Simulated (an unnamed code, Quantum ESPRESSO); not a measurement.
# Calculated records

## Evanescent states of LiF, rock salt type, lattice constant set to 4.07 Å

Symmetry: Fm-3m, No. 225, cubic system. The conventional cell has a = 4.070 Å, b = 4.070 Å, c = 4.070 Å, α = 90.00°, β = 90.00°, γ = 90.00°. Nearest to Li lie 6 F at 2.04 Å. F has 6 Li at 2.04 Å nearest. Farther neighbours and most contacts between anions are not listed.

```xyz
4
Lattice="2.8779 0.0000 0.0000 0.0000 2.8779 0.0000 0.0000 0.0000 4.0700" Properties=species:S:1:pos:R:3 pbc="T T T"
Li    0.0000    0.0000    0.0000
F     1.4390    1.4390    0.0000
Li    1.4390    1.4390    2.0350
F     0.0000    0.0000    2.0350
```

```
method                                                               : plane-wave DFT, PBE, GBRV ultrasoft pseudopotentials (and 2 further levels or steps)
program                                                              : Quantum ESPRESSO 7.5 and the unnamed code
settings of one run                                                  : cutoff 40 Ry, fixed occupations, nbnd 14, SCF threshold 1.00e-9 Ry, gbrv-pbe-1.5 potentials, 8×8×6 k-mesh
notes                                                                : The structure was built from a prototype and need not be the compound’s stable phase. A semilocal gap is too small, often by a third to a half and by more in narrow-gap crystals, so real barriers decay faster.
gap on the SCF mesh                                                  : 8.79 eV
smallest κ at mid-gap among the four k points, at (1/2, 0)           : 0.724 Å⁻¹
peak of the smallest κ in the stop band at the zone centre           : 0.882 Å⁻¹
energy of the peak at the zone centre, over the highest filled level : 3.64 eV
peak at the zone centre by unnamed                                   : 0.885 Å⁻¹
```

With a gap of 8.79 eV on the mesh, the smallest κ at mid-gap among the four k points, at (1/2, 0) is 0.724 Å⁻¹ (PBE, GBRV ultrasoft). For a barrier with the Fermi level at mid-gap the slowest state found, at (1/2, 0), loses a factor of ten in probability every 1.6 Å or so.

Wall times in the study that this comes from, which may hold more runs than are used here (PBE, LiF, 4 atoms), on shared hosts:

| program | run | k-mesh | cutoff | hardware | wall time |
| --- | --- | --- | --- | --- | --- |
| unnamed code | SCF and transmission | 8×8×6 | 420 eV | 2 threads of Arm Neoverse V1 | 4.5 s |

Each time is that of one step. Some steps read the files of earlier runs, which need not all be listed here.

[Logs are printed without paths, hosts, clocks, repeated set-up lines and the standing remarks that a program may print on its own settings, such as how far it seeks lower states.]

[Hosts, paths, dates, database ids (printed as entryN), source tags and the programs' standing remarks are cut or masked in the printed files.]

[Maps of the electrostatic potential energy from the unnamed code leave out the sawtooth potential of an applied field or a dipole correction, so their vacuum need not be flat; planar profiles and work functions include it.]
